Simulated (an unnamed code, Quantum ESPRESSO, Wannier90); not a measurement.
# straight Sn chain, spacing 2.56 Å: Wannier functions and conductance, part 2 of 4

Aim: a Wannier model and the conductance steps that follow from it, for this wire: straight Sn chain, spacing 2.56 Å.

Quantum ESPRESSO 7.5 and Wannier90 3.1.0; plane-wave DFT, PBE, GBRV ultrasoft pseudopotentials; cross-check by the unnamed code with PAW datasets.

So far. Step 2 (Self-consistent run): The run needed 11 iterations to bring the estimated error under 1e-07 Ry.

## 4. Neighbour list from wannier90 -pp

Level of this step: maximally localised Wannier functions and ballistic conductance; plane-wave DFT, PBE, GBRV ultrasoft pseudopotentials (Wannier90).

The .win file sets projections and windows: states in the frozen window are kept exactly, the outer window gives room to disentangle.

File wan.win:

```
num_wann = 4
num_bands = 17
num_iter = 200
num_print_cycles = 20
conv_tol = 1e-8
conv_window = 5
guiding_centres = true
dis_num_iter = 1500
dis_conv_tol = 1e-8
dis_win_min = -12.9174
dis_win_max = 7.0826
dis_froz_max = -0.4174
search_shells = 120
fermi_energy = -1.9174

transport = true
transport_mode = bulk
one_dim_axis = z
dist_cutoff = 17.8
dist_cutoff_mode = one_dim
tran_win_min = -4.0
tran_win_max = 2.0
tran_energy_step = 0.02

bands_plot = true
bands_num_points = 96
begin kpoint_path
G 0.0 0.0 0.0 Z 0.0 0.0 0.5
end kpoint_path

begin projections
Sn:s;p
end projections

begin unit_cell_cart
ang
  8.0000000000 0.0000000000 0.0000000000
  0.0000000000 8.0000000000 0.0000000000
  0.0000000000 0.0000000000 2.5575000000
end unit_cell_cart

begin atoms_frac
  Sn 0.0000000000 0.0000000000 0.0000000000
end atoms_frac

mp_grid = 1 1 14
begin kpoints
  0.0 0.0 0.0000000000
  0.0 0.0 0.0714285714
  0.0 0.0 0.1428571429
  0.0 0.0 0.2142857143
  0.0 0.0 0.2857142857
  0.0 0.0 0.3571428571
  0.0 0.0 0.4285714286
  0.0 0.0 0.5000000000
  0.0 0.0 0.5714285714
  0.0 0.0 0.6428571429
  0.0 0.0 0.7142857143
  0.0 0.0 0.7857142857
  0.0 0.0 0.8571428571
  0.0 0.0 0.9285714286
end kpoints
```

The run is started by

```console
$ OMP_NUM_THREADS=1 wannier90.x -pp wan > wan.pp.log
```

Output:

```text
+---------------------------------------------------+
             |                                                   |
             |                   WANNIER90                       |
             |                                                   |
             +---------------------------------------------------+
             |                                                   |
             |        Welcome to the Maximally-Localized         |
             |        Generalized Wannier Functions code         |
             |                             |
             |                                                   |
             |                                                   |
             |  Wannier90 Developer Group:                       |
             |    Giovanni Pizzi    (EPFL)                       |
             |    Valerio Vitale    (Cambridge)                  |
             |    David Vanderbilt  (Rutgers University)         |
             |    Nicola Marzari    (EPFL)                       |
             |    Ivo Souza         (Universidad del Pais Vasco) |
             |    Arash A. Mostofi  (Imperial College London)    |
             |    Jonathan R. Yates (University of Oxford)       |
             |                                                   |
             |  For the full list of Wannier90 3.x authors,      |
             |  please check the code documentation and the      |
             |  README on the GitHub page of the code            |
             |                                                   |
             |                                                   |
             |  Please cite                                      |
             |                                                   |
             |  [ref] "Wannier90 as a community code:            |
             |        new features and applications",            |
             |        G. Pizzi et al., J. Phys. Cond. Matt. 32,  |
             |        165902 (2020).                             |
             |            |
             |                                                   |
             |  in any publications arising from the use of      |
             |  this code. For the method please cite            |
             |                                                   |
             |  [ref] "Maximally Localized Generalised Wannier   |
             |         Functions for Composite Energy Bands"     |
             |         N. Marzari and D. Vanderbilt              |
             |         Phys. Rev. B 56 12847 (1997)              |
             |                                                   |
             |  [ref] "Maximally Localized Wannier Functions     |
             |         for Entangled Energy Bands"               |
             |         I. Souza, N. Marzari and D. Vanderbilt    |
             |         Phys. Rev. B 65 035109 (2001)             |
             |                                                   |
             |                                                   |
             | Copyright (c) 1996-2020                           |
             |        The Wannier90 Developer Group and          |
             |        individual contributors                    |
             |                                                   |
             |      Release: 3.1.0        5th March    2020      |
             |                                                   |
             | This program is free software; you can            |
             | redistribute it and/or modify it under the terms  |
             | of the GNU General Public License as published by |
             | the Free Software Foundation; either version 2 of |
             | the License, or (at your option) any later version|
             |                                                   |
             | This program is distributed in the hope that it   |
             | will be useful, but WITHOUT ANY WARRANTY; without |
             | even the implied warranty of MERCHANTABILITY or   |
             | FITNESS FOR A PARTICULAR PURPOSE. See the GNU     |
             | General Public License for more details.          |
             |                                                   |
             | You should have received a copy of the GNU General|
             | Public License along with this program; if not,   |
             | write to the Free Software Foundation, Inc.,      |
             | 675 Mass Ave, Cambridge, MA 02139, USA.           |
             |                                                   |
             +---------------------------------------------------+
[date or host left out]
             +---------------------------------------------------+

 ******************************************************************************
 * -> Using CODATA 2006 constant values                                       *
 *    (                      *
 * -> Using Bohr value from CODATA                                            *
 ******************************************************************************

 Running in serial (with parallel executable)

                                    ------
                                    SYSTEM
                                    ------

                              Lattice Vectors (Ang)
                    a_1     8.000000   0.000000   0.000000
                    a_2     0.000000   8.000000   0.000000
                    a_3     0.000000   0.000000   2.557500

                   Unit Cell Volume:     163.68000  (Ang^3)

                        Reciprocal-Space Vectors (Ang^-1)
                    b_1     0.785398   0.000000   0.000000
                    b_2     0.000000   0.785398   0.000000
                    b_3     0.000000   0.000000   2.456768

 *----------------------------------------------------------------------------*
 |   Site       Fractional Coordinate          Cartesian Coordinate (Ang)     |
 +----------------------------------------------------------------------------+
 | Sn   1   0.00000   0.00000   0.00000   |    0.00000   0.00000   0.00000    |
 *----------------------------------------------------------------------------*
                                ------------
                                K-POINT GRID
                                ------------

             Grid size =  1 x  1 x 14      Total points =   14

 *---------------------------------- MAIN ------------------------------------*
 |  Number of Wannier Functions               :                 4             |
 |  Number of Objective Wannier Functions     :                 4             |
[...]
|  Write on-site energies <0n|H|0n> to file  :                 F             |
 |  Use guiding centre to control phases      :                 T             |
 |  Use phases for initial projections        :                 F             |
 |  Iterations before starting guiding centres:                 0             |
 |  Iterations between using guiding centres  :                 1             |
 *----------------------------------------------------------------------------*
 *------------------------------- DISENTANGLE --------------------------------*
 |  Using band disentanglement                :                 T             |
 |  Total number of iterations                :              1500             |
 |  Mixing ratio                              :             0.500             |
 |  Convergence tolerence                     :         1.000E-08             |
 |  Convergence window                        :                 3             |
 *----------------------------------------------------------------------------*
 *-------------------------------- PLOTTING ----------------------------------*
 |  Plotting interpolated bandstructure       :                 T             |
 |   Number of K-path sections                :                 1             |
 |   Divisions along first K-path section     :                96             |
 |   Output format                            :           gnuplot             |
 |   Output mode                              :               s-k             |
 *----------------------------------------------------------------------------*
 |   K-space path sections:                                                   |
 |    From: G       0.000  0.000  0.000     To: Z       0.000  0.000  0.500   |
 *----------------------------------------------------------------------------*
 *------------------------------- TRANSPORT ----------------------------------*
 |  Transport mode                            :              bulk             |
 |   Hamiltonian from external files          :                 F             |
 |   System extended in                       :                 z             |
 |   Centre of the unit cell to which WF are translated (fract. coords):      |
 |                                       0.000000,    0.000000,    0.000000   |
 |  Fermi energy (eV)                         :            -1.917             |
 *----------------------------------------------------------------------------*

 *---------------------------------- K-MESH ----------------------------------*
 +----------------------------------------------------------------------------+
 |                    Distance to Nearest-Neighbour Shells                    |
 |                    ------------------------------------                    |
 |          Shell             Distance (Ang^-1)          Multiplicity         |
 |          -----             -----------------          ------------         |
 |             1                   0.175483                      2            |
 |             2                   0.350967                      2            |
 |             3                   0.526450                      2            |
 |             4                   0.701934                      2            |
 |             5                   0.785398                      4            |
 |             6                   0.804764                      8            |
 |             7                   0.860249                      8            |
 |             8                   0.877417                      2            |
 |             9                   0.945516                      8            |
 |            10                   1.052901                      2            |
 |            11                   1.053357                      8            |
 |            12                   1.110721                      4            |
 |            13                   1.124498                      8            |
 |            14                   1.164851                      8            |
 |            15                   1.177587                      8            |
 |            16                   1.228384                      2            |
[...]
|           113                   2.917493                     16            |
 |           114                   2.937873                      8            |
 |           115                   2.942946                      8            |
 |           116                   2.943272                     16            |
 |           117                   2.964610                     16            |
 |           118                   2.983219                      2            |
 |           119                   3.019450                      8            |
 |           120                   3.019928                     16            |
 +----------------------------------------------------------------------------+
 | The b-vectors are chosen automatically                                     |
 | The following shells are used:   1,  5                                     |
 +----------------------------------------------------------------------------+
 |                        Shell   # Nearest-Neighbours                        |
 |                        -----   --------------------                        |
 |                          1               2                                 |
 |                          5               4                                 |
 +----------------------------------------------------------------------------+
 | Completeness relation is fully satisfied [Eq. (B1), PRB 56, 12847 (1997)]  |
 +----------------------------------------------------------------------------+
 |                  b_k Vectors (Ang^-1) and Weights (Ang^2)                  |
 |                  ----------------------------------------                  |
 |            No.         b_k(x)      b_k(y)      b_k(z)        w_b           |
 |            ---        --------------------------------     --------        |
 |             1         0.000000    0.000000    0.175483    16.236695        |
 |             2         0.000000    0.000000   -0.175483    16.236695        |
 |             3         0.785398    0.000000    0.000000     0.810569        |
 |             4         0.000000    0.785398    0.000000     0.810569        |
 |             5         0.000000   -0.785398    0.000000     0.810569        |
 |             6        -0.785398    0.000000    0.000000     0.810569        |
 +----------------------------------------------------------------------------+
 |                           b_k Directions (Ang^-1)                          |
 |                           -----------------------                          |
 |            No.           x           y           z                         |
 |            ---        --------------------------------                     |
 |             1         0.000000    0.000000    0.175483                     |
 |             2         0.785398    0.000000    0.000000                     |
 |             3         0.000000    0.785398    0.000000                     |
 +----------------------------------------------------------------------------+

 *============================================================================*

 Starting a new Wannier90 calculation ...

 Exiting... wan.nnkp written.
```

Hardware: 1 MPI rank of Arm Neoverse V2, shared host.

## 5. Overlaps and projections

pw2wannier90.x computes the overlaps between neighbouring k-points and the projections.

File wan.p2w.in:

```
&inputpp
  prefix = 'nscf'
  outdir = './out'
  seedname = 'wan'
  write_mmn = .true.
  write_amn = .true.
  write_unk = .false.
/
```

The run is started by

```console
$ OMP_NUM_THREADS=1 mpirun -n 2 pw2wannier90.x -in wan.p2w.in > wan.p2w.out
```

Output:

```text
[banner, memory and clock lines left out]
Program PW2WANNIER v.7.5 starts

          URL

     Reading nscf_save data

     ./out/nscf.save/

     IMPORTANT: XC functional enforced from input :
     Exchange-correlation= PBE
                           (   1   4   3   4   0   0   0)
     Any further DFT definition will be discarded
     Please, verify this is what you really want

     negative rho (up, down):  1.050E-06 0.000E+00
     Reading collected, re-writing distributed wavefunctions

      Spin CASE ( default = unpolarized )

  Wannier mode is: standalone

  -----------------
  *** Reading nnkp
  -----------------

  Checking info from wannier.nnkp file

  - Real lattice is ok
  - Reciprocal lattice is ok
  - K-points are ok
  - Number of wannier functions is ok (  4)
  - All guiding functions are given

  Projections:
    0.000000    0.000000    0.000000  0  1  1    1.000000
    0.000000    0.000000    0.000000  1  1  1    1.000000
    0.000000    0.000000    0.000000  1  2  1    1.000000
    0.000000    0.000000    0.000000  1  3  1    1.000000

  Reading data about k-point neighbours

  All neighbours are found

  Opening pp-files

  *** Compute  A projections

  Number of local k points =       14
       1       2       3       4       5       6       7       8       9      10
      11      12      13      14
  AMN calculated

  ---------------
  *** Compute  M
  ---------------

  Number of local k points =       14
       1       2       3       4       5       6       7       8       9      10
      11      12      13      14
  MMN calculated

  *** Orbital terms are not computed

  *** SHC terms are not computed

  ----------------
  *** Write bands
  ----------------

  *** Plot info is not printed

  *** Parity info is not printed

  ------------
  *** Stop pp
  ------------

     Internal routines:
```

(Part 2 of 4 ends here.)

[Logs are printed without paths, hosts, clocks, repeated set-up lines and the standing remarks that a program may print on its own settings, such as how far it seeks lower states.]

[Hosts, paths, dates, database ids (printed as entryN), source tags and the programs' standing remarks are cut or masked in the printed files.]

[Maps of the electrostatic potential energy from the unnamed code leave out the sawtooth potential of an applied field or a dipole correction, so their vacuum need not be flat; planar profiles and work functions include it.]
